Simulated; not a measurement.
# A ladder of settings on liquid hydrogen fluoride at 273 K (116 atoms), part 2 of 3

Aim: see how far forces, energy, pressure and gap of liquid hydrogen fluoride at 273 K (116 atoms) move when the settings change, and what each change costs. A setting counts as converged where the r.m.s. difference of forces stays under 1 % of the r.m.s. force.

Kohn-Sham DFT, PBE, PAW (set soft_2), plane waves.

The cell: 58 F and 58 H. The starting topology of bonds comes from the classical model. The Brillouin zone is sampled at Γ only, in a cell whose shortest periodic width is 12 Å.

So far. Step 3 (Cutoff 200 eV): Forces differ from the reference by 1187 meV/Å r.m.s., 164 % of their size, far over a tolerance of 1 %; the energy by +5521 meV/atom, the pressure by -4.7 GPa and the gap by -0.042 eV. The setting is coarser than the default on purpose.

## Step 4: Support functions medium

With localised support functions most steps grow linearly with size, though the diagonalisation grows faster unless the density matrix is cut; this run measures error and cost at this size. Besides, the program derives a nominal cutoff of 631 eV for this run, against the reference's 420.

This step: Kohn-Sham DFT, PBE, PAW (set soft_2), localised support functions (medium).

input.yaml reads:

```yaml
crystal:
  lattice:
    - [12.43539, 0.0, 0.0]
    - [0.0, 12.43539, 0.0]
    - [0.0, 0.0, 12.43539]
  atoms:
    [... the 116 atom lines of step 2 ...]
kpoints:
  mp_grid: { grid: [1, 1, 1] }
hamiltonian:
  xc: pbe
scf:
  occupations: { method: gaussian, width: 0.05 }
  eigensolver: { kind: { support_functions: { accuracy: medium } } }
  max_iter: 150
output:
  forces: true
  stress: true
  populations: true
  dos:
    method: { smearing: { sigma: 0.1 } }
    de: 0.1
    projected: { site_lists: { F: [F], H: [H] } }
  eigenvalues: true
```

Launch:

```sh
dft run input.yaml --threads 4 --pin off --max-ram 8192MiB --backend cpu --events-out ev --progress --plain --runs-dir out
```

Numbers of over 12 decimals in the logs are rounded to 6 here.

Log:

```text
Warning: scf.eigensolver.kind.support_functions: disabling space-group detection — the functions' gradient is summed over unrotated k-points, so no spatial operation reduces the k-mesh or symmetrises the density; time reversal is kept, so that k and −k are solved as one point where they differ and the mesh holds both, and exact exchange and, on two spinor components, a DFT+U term hold to it where the run has them: [...]
Warning: basis.ecutwfc = 631 eV, auto-derived: no grid that the accuracy of the support functions lays serves the files at the lower one that their records recommend; a deck with other species or settings can derive another value
settings of this run that can trade accuracy for cost: scf.eigensolver.kind.support_functions [...]
[...]
Crystal: 116 atoms, lattice volume = 1922.995 Å³
Basis set: ecut = 631 eV, 68999 PW (Γ), exchange–correlation on 216×216×216 points (8 copies of the dense FFT grid, shifted against one another)
Bands: 279, of which v1, the nominal top of the filled ones, is band 232 counted from 1 (231 counted from 0)
Symmetry: 1 space group operations
k-points: 1
[...]
SCF iter   1: F=—  HF=-47798.977128 eV  |F-HF|=—  |Δ(HF+E_count)|=         —  Δρ=7.26e-2  dr2=5.36e1  ethr=1.00e-1
[...]
SCF iter  10: F=—  HF=-47816.616445 eV  |F-HF|=—  |Δ(HF+E_count)|=   2.30e-3  Δρ=1.90e-5  dr2=4.28e-6  ethr=3.08e-9  κ⁻¹=7.7e-7(r=7)
SCF iter  11: F=-47816.618066 eV  HF=-47816.618066 eV  |F-HF|=7.94e-8  |Δ(HF+E_count)|=   1.62e-3  Δρ=4.38e-6  dr2=2.48e-7  ethr=9.23e-10
SCF 1 converged in 11 iterations: F = -47816.630325 eV  dr2 = 2.48e-7
[...]
output.dos: on the support functions the solved levels are converged up to 7.475 eV from the Fermi level, so that the curves end at 6.886 eV, below the run's highest bands: a larger scf.n_extra_bands or scf.max_iter (beside forces or a stress its default or more) can extend them
SCF converged after 11 iterations
Stability not checked: this state was not tested for a lower state beside it, because the mixer in use, unlike msr1, does not test its closes by its own steps (another_mixer; see scf.mixing.algorithm and scf.lower_state_search)
Free energy (F): -47816.630325 eV
[...]
Internal energy: -47816.630325 eV  (E = F + TS)
E sigma→0 (E₀):  -47816.630325 eV
Fermi energy:    -2.337573 eV
[...]
Σ components = -47816.630325   (vs F -47816.630325, Δ=0.00e0)
--- Forces (eV/Å), atoms counted from 1 ---
  atom   1  F     -1.24834854    -0.56451441    -0.16809687
  atom   2  H      0.45524014    -0.00051946    -0.14286243
  atom   3  F     -0.49503136     0.18789904    -1.28795961
  atom   4  H      0.32053604    -0.94920184     1.16408427
[...]
atom 116  H     -0.15211724    -0.32846297    -0.19325220
  max |Σ_I F_I| component: 2.85e-3 eV/Å
--- Stress (GPa, compression-positive) ---
        3.431367      -0.227095      -1.143334
       -0.227096       3.314809       0.033473
       -1.143337       0.033472       4.602305
  P = ⅓ Tr σ = 3.7828 GPa (37.828 kbar)
--- Band table (eV) ---
[...]
--- Löwdin populations: 116 sites ---
  site symbol       q [e]
     0      F      7.4278
     1      H      0.4954
     2      F      7.4223
[...]
115      H      0.5066
  spilling = 0.006840 (of n_electrons = 464.000000)
[...]
```

Run time: 87 s. Hardware: 4 threads of AMD EPYC 9R45, shared host; peak memory 4.1 GiB; 5.6 min of CPU time.

The program notes that the band table was not solved further than the SCF left it and it switched symmetry off.

Keys that differ from the reference: support_functions.accuracy = "medium" and scf.max_iter = 150.

Forces differ from the reference by 17 meV/Å r.m.s., 2.3 % of their size, over a tolerance of 1 %; the energy by -7.4 meV/atom and the pressure by -0.056 GPa. It took 87 s and 11 cycles; the reference's time can't be set against it, since the two runs asked for unlike analyses.

## Step 5: Support functions high

With localised support functions most steps grow linearly with size, though the diagonalisation grows faster unless the density matrix is cut; this run measures error and cost at this size.

This step: Kohn-Sham DFT, PBE, PAW (set soft_2), localised support functions (high).

input.yaml, the sections that differ from step 4:

```yaml
scf:
  occupations: { method: gaussian, width: 0.05 }
  eigensolver: { kind: { support_functions: { accuracy: high } } }
  max_iter: 150
output:
  forces: true
  stress: true
  populations: true
  dos:
    method: { smearing: { sigma: 0.15 } }
    de: 0.1
    projected: { site_lists: { F: [F], H: [H] } }
  eigenvalues: true
# crystal, kpoints, hamiltonian: as in step 4
```

Log:

```text
Warning: scf.eigensolver.kind.support_functions: disabling space-group detection — the functions' gradient is summed over unrotated k-points, so no spatial operation reduces the k-mesh or symmetrises the density; time reversal is kept, so that k and −k are solved as one point where they differ and the mesh holds both, and exact exchange and, on two spinor components, a DFT+U term hold to it where the run has them: [...]
Warning: basis.ecutwfc = 795 eV, auto-derived: no grid that the accuracy of the support functions lays serves the files at the lower one that their records recommend; a deck with other species or settings can derive another value
settings of this run that can trade accuracy for cost: scf.eigensolver.kind.support_functions [...]
Engine: dft, x86_64-unknown-linux-gnu
Pseudopotentials: kind: paw
Pseudopotential: F, paw, valence charge 7, recommended cutoff 420 eV (normal), F.paw
Pseudopotential: H, paw, valence charge 1, recommended cutoff 420 eV (normal), H.paw
Functional definition: PBE
  parameter kappa = 0.804
  parameter beta = 0.066725
  exchange = pbe_x(kappa = kappa, mu = beta*pi^2/3)
  correlation = pbe_c(beta = beta)
Error: memory limit exceeded: the `scf loop` phase needs 17.90 GiB against the run's memory maximum of 8.00 GiB; largest carriers: support functions 12.24 GiB, kept support functions 2.28 GiB, density mixer 1.20 GiB, ion tables 0.63 GiB, support function tables 0.36 GiB; [...]
with nothing else changed it takes a maximum of at least 17.90 GiB, with nothing to spare, and 19.69 GiB leaves up to a tenth: --max-ram 19.69GiB where that set the maximum, else more of the term that did, and with no share typed, where 19.69 GiB is over 0.88 of the host's memory or its container's limit, [...]
```

Run time: 2 s. Hardware: 4 threads; peak memory 1 GiB.

The run ended with an error.

The program's message: “Error: memory limit exceeded: the `scf loop` phase needs 17.90 GiB against the run's memory maximum of 8.00 GiB; largest carriers: support functions 12.24 GiB, kept support functions 2.28 GiB, density …”

The refusal is over memory: the job needs 17.90 GiB where 8.00 GiB were allowed.

## Step 6: Support functions high

After the refusal for memory the run is tried again with basis.xc_grid typed, in the hope of saving memory. Against the reference, the basis becomes support functions and the exchange-correlation grid changes.

Edit input.yaml of step 5 so:

```diff
@@ -24 +24,3 @@
   eigenvalues: true
+basis:
+  xc_grid: 1
```

Log:

```text
Warning: scf.eigensolver.kind.support_functions: disabling space-group detection — the functions' gradient is summed over unrotated k-points, so no spatial operation reduces the k-mesh or symmetrises the density; time reversal is kept, so that k and −k are solved as one point where they differ and the mesh holds both, and exact exchange and, on two spinor components, a DFT+U term hold to it where the run has them: [...]
Warning: basis.ecutwfc = 795 eV, auto-derived: no grid that the accuracy of the support functions lays serves the files at the lower one that their records recommend; a deck with other species or settings can derive another value
Warning: support functions under the default level of basis.xc_grid: at basis.xc_grid: 1 exchange and correlation are summed on fewer points, where forces can miss the bounds of the functions' level; take no difference of energies between a run at 1 and one at another level, and run at basis.xc_grid: [...]
settings of this run that can trade accuracy for cost: scf.eigensolver.kind.support_functions [...]
Engine: dft, x86_64-unknown-linux-gnu
Pseudopotentials: kind: paw
Pseudopotential: F, paw, valence charge 7, recommended cutoff 420 eV (normal), F.paw
Pseudopotential: H, paw, valence charge 1, recommended cutoff 420 eV (normal), H.paw
[... 5 lines on functional and potentials left out ...]
Error: memory limit exceeded: the `scf loop` phase needs 17.80 GiB against the run's memory maximum of 8.00 GiB; largest carriers: support functions 12.24 GiB, kept support functions 2.28 GiB, density mixer 1.20 GiB, iteration grids 0.76 GiB, support function tables 0.36 GiB; [...]
with nothing else changed it takes a maximum of at least 17.81 GiB, with nothing to spare, and 19.59 GiB leaves up to a tenth: --max-ram 19.59GiB where that set the maximum, else more of the term that did, and with no share typed, where 19.59 GiB is over 0.88 of the host's memory or its container's limit, [...]
```

The job ended after 2 s (4 threads; peak memory 0.99 GiB).

The run ended with an error.

The program's message: “Error: memory limit exceeded: the `scf loop` phase needs 17.80 GiB against the run's memory maximum of 8.00 GiB; largest carriers: support functions 12.24 GiB, kept support functions 2.28 GiB, density …”

The refusal is over memory: the job needs 17.80 GiB where 8.00 GiB were allowed.

## Step 7: Functional RPBE

This functional strengthens the gradient correction of exchange, which tends to weaken binding against PBE.

This step: Kohn-Sham DFT, RPBE, PAW (set soft_2), plane waves.

input.yaml, the sections that differ from step 6:

```yaml
hamiltonian:
  xc: rpbe
scf:
  occupations: { method: gaussian, width: 0.05 }
# crystal, kpoints, output: as in step 6
# basis: removed
```

Log:

```text
[...]
Crystal: 116 atoms, lattice volume = 1922.995 Å³
Basis set: ecut = 420 eV, 37529 PW (Γ), exchange–correlation on 180×180×180 points (8 copies of the dense FFT grid, shifted against one another)
Bands: 348, of which v1, the nominal top of the filled ones, is band 232 counted from 1 (231 counted from 0)
Symmetry: 1 space group operations
[...]
k-points: 1
[...]
SCF iter   1: F=—  HF=-47942.508728 eV  |F-HF|=—  |Δ(HF+E_count)|=         —  Δρ=5.08e-3  dr2=4.35e-1  ethr=1.77e-3  ⟨swp⟩=6.0  Hψ=1462  notcnv=0  defer=55
[...]
SCF iter   8: F=—  HF=-47942.235440 eV  |F-HF|=—  |Δ(HF+E_count)|=   8.89e-6  Δρ=5.34e-6  dr2=3.54e-7  ethr=3.66e-10  ⟨swp⟩=3.0  Hψ=558  notcnv=0  defer=109
SCF iter   9: F=-47942.235442 eV  HF=-47942.235441 eV  |F-HF|=2.89e-7  |Δ(HF+E_count)|=   1.20e-6  Δρ=1.67e-6  dr2=4.67e-8  ethr=2.16e-11  ⟨swp⟩=18.0  Hψ=2744  notcnv=0
SCF 1 converged in 9 iterations: F = -47942.235442 eV  dr2 = 4.67e-8
[...]
SCF converged after 9 iterations
Free energy (F): -47942.235442 eV
[...]
Internal energy: -47942.235442 eV  (E = F + TS)
E sigma→0 (E₀):  -47942.235442 eV
Fermi energy:    -2.291521 eV
[...]
Σ components = -47942.235442   (vs F -47942.235442, Δ=0.00e0)
--- Forces (eV/Å), atoms counted from 1 ---
  atom   1  F     -1.37060831    -0.68403114    -0.17769228
  atom   2  H      0.50636865     0.12909572    -0.17335746
  atom   3  F     -0.52645997     0.01267174    -1.30482918
  atom   4  H      0.28444146    -0.83695022     1.09262071
[...]
atom 116  H     -0.08583136    -0.28816923    -0.29519645
  max |Σ_I F_I| component: 9.16e-5 eV/Å
--- Stress (GPa, compression-positive) ---
        4.092442      -0.226146      -1.238591
       -0.226146       3.976257       0.006646
       -1.238591       0.006647       5.381098
  P = ⅓ Tr σ = 4.4833 GPa (44.833 kbar)
--- Band table (eV) ---
[...]
--- Löwdin populations: 116 sites ---
  site symbol       q [e]
     0      F      7.4286
     1      H      0.4939
     2      F      7.4237
[...]
115      H      0.5048
  spilling = 0.006891 (of n_electrons = 464.000000)
```

Wall time 9.2 s (4 threads); peak memory 2.3 GiB.

Forces differ from the reference by 96 meV/Å r.m.s., 13 % of their size; the pressure by +0.64 GPa and the gap by -0.13 eV.

## Step 8: Other settings

Changed here: scf.initial_density.chi_scale = 0.0, scf.occupations.method = "tetrahedron", scf.occupations.width removed and total_charge = 1.

This step: Kohn-Sham DFT, PBE, PAW (set soft_2), plane waves.

input.yaml, the sections that differ from step 7:

```yaml
hamiltonian:
  xc: pbe
scf:
  occupations: { method: tetrahedron }
  initial_density: { chi_scale: 0.0 }
output:
  forces: true
  stress: true
  populations: true
  dos:
    method: { smearing: { sigma: 0.1 } }
    de: 0.1
    projected: { site_lists: { F: [F], H: [H] } }
  eigenvalues: true
total_charge: 1
# crystal, kpoints: as in step 7
```

Log:

```text
Warning: scf.occupations.method: one k-point leaves the tetrahedra no width, so the bands are filled by fermi_dirac at 0.0002 eV. In a gap the Fermi level, from which typed energy windows count, stands in the middle, and a product that sums over its own mesh keeps the tetrahedra and counts from the valence top. [...]
[...]
Crystal: 116 atoms, lattice volume = 1922.995 Å³
Basis set: ecut = 420 eV, 37529 PW (Γ), exchange–correlation on 180×180×180 points (8 copies of the dense FFT grid, shifted against one another)
Bands: 348, of which v1, the nominal top of the filled ones, is band 232 counted from 1 (231 counted from 0)
Symmetry: 1 space group operations
[...]
k-points: 1
[...]
SCF iter   1: F=—  HF=-47838.081252 eV  |F-HF|=—  |Δ(HF+E_count)|=         —  Δρ=8.68e-2  dr2=1.01e2  ethr=3.10e-3  ⟨swp⟩=6.0  Hψ=1340  notcnv=0  defer=30
[...]
SCF iter  59: F=—  HF=-47809.412548 eV  |F-HF|=—  |Δ(HF+E_count)|=   7.81e-4  Δρ=4.27e-3  dr2=4.46e-1  ethr=2.16e-7  ⟨swp⟩=14.0  Hψ=2994  notcnv=0
[...]
iteration 59: the SCF's residuals had fallen too slowly under its mixing. It goes on by minimising its free energy, and can end on another state than longer mixing would; under `scf.algorithm: density_mixing` no SCF does so, but by `scf.convergence.dm_fallback`
SCF iter  60: F=—  HF=-47809.507044 eV  |F-HF|=—  |Δ(HF+E_count)|=   9.45e-2  Δρ=1.02e-2  dr2=2.63e0  ethr=2.16e-7  ⟨swp⟩=11.0  Hψ=3288  notcnv=0
SCF iter  61: F=—  HF=-47809.432067 eV  |F-HF|=—  |Δ(HF+E_count)|=   7.50e-2  Δρ=7.06e-3  dr2=1.29e0  ethr=2.16e-7  ⟨swp⟩=9.0  Hψ=2295  notcnv=0
[...]
SCF iter  83: F=-47809.414135 eV  HF=-47809.414135 eV  |F-HF|=2.82e-8  |Δ(HF+E_count)|=  5.38e-10  Δρ=1.18e-6  dr2=3.00e-8  ethr=1.19e-11  ⟨swp⟩=1.0  Hψ=700  notcnv=0
SCF iter  84: F=-47809.414135 eV  HF=-47809.414135 eV  |F-HF|=2.86e-8  |Δ(HF+E_count)|=    0.00e0  Δρ=1.18e-6  dr2=3.04e-8  ethr=6.49e-12  ⟨swp⟩=1.0  Hψ=700  notcnv=0
SCF 1 converged in 84 iterations: F = -47809.414135 eV  dr2 = 3.04e-8
[...]
SCF converged after 84 iterations
Free energy (F): -47809.414135 eV
[...]
Internal energy: -47809.413615 eV  (E = F + TS)
E sigma→0 (E₀):  -47809.413875 eV
Entropy (-TS):   -0.000520 eV (-0.004 meV/atom)
Fermi energy:    -6.490093 eV
[...]
Σ components = -47809.414135   (vs F -47809.414135, Δ=0.00e0)
--- Forces (eV/Å), atoms counted from 1 ---
  atom   1  F     -1.26561455    -0.57582161    -0.16574535
  atom   2  H      0.48845972     0.05559596    -0.13448232
  atom   3  F     -0.50646644     0.27601922    -1.31609212
  atom   4  H      0.33891233    -0.99966959     1.19487368
[...]
atom 116  H     -0.24211026    -0.37254402     0.01784518
  max |Σ_I F_I| component: 3.24e-5 eV/Å
--- Stress (GPa, compression-positive) ---
        3.510100      -0.202677      -1.176124
       -0.202677       3.397119       0.012104
       -1.176124       0.012104       4.663053
  P = ⅓ Tr σ = 3.8568 GPa (38.568 kbar)
--- Band table (eV) ---
[...]
--- Löwdin populations: 116 sites ---
  site symbol       q [e]
     0      F      7.4216
     1      H      0.4947
     2      F      7.4209
[...]
115      H      0.5032
  spilling = 0.006741 (of n_electrons = 463.000000)
```

Run time: 4.2 min. Hardware: 4 threads; peak memory 2.5 GiB; 16 min of CPU time.

Notices of the run: tetrahedra set aside.

The program set the tetrahedra aside and kept another filling, so they aren't tested. Forces differ from the reference by 67 meV/Å r.m.s., 9.3 % of their size.

Runs without a result: support functions high (refused); support functions high (refused).

## Step 9: Cost against change

Differences are against the plane-wave reference (Kohn-Sham DFT, PBE, PAW (set soft_2), plane waves), whose r.m.s. force component is 0.722 eV/Å. Energies are set beside the reference only for runs with its functional, potentials and electron count. The program adds a Pulay correction for the finite basis to its stress, so pressure follows the cutoff otherwise than in a code without one. Times are for 4 threads of AMD EPYC 9R45, shared host. The reference's time includes grids, which some other runs skip.

```tsv
run	Δ force, r.m.s. (meV/Å)	share of r.m.s. force (%)	Δ energy (meV/atom)	Δ pressure (GPa)	Δ gap (eV)	cycles	time	host memory (GiB)
reference	-	-	-	-	-	9	9.5 s	2.3
cutoff 200 eV	1187	164	5521	-4.67	-0.0416	9	3.8 s	0.99
support functions medium	16.6	2.30	-7.45	-0.0559	-3.0e-4	11	87 s	4.1
functional RPBE	96.1	13.3	-	0.645	-0.127	9	9.2 s	2.3
scf.initial_density.chi_scale = 0.0, scf.occupations.method = "tetrahedron", scf.occupations.width removed and total_charge = 1	67.1	9.29	-	-	-	84	4.2 min	2.5
```

(Part 2 of 3 ends here.)

[Logs are printed without paths, hosts, clocks, repeated set-up lines and the standing remarks that a program may print on its own settings, such as how far it seeks lower states.]

[Hosts, paths, dates, database ids (printed as entryN), source tags and the programs' standing remarks are cut or masked in the printed files.]
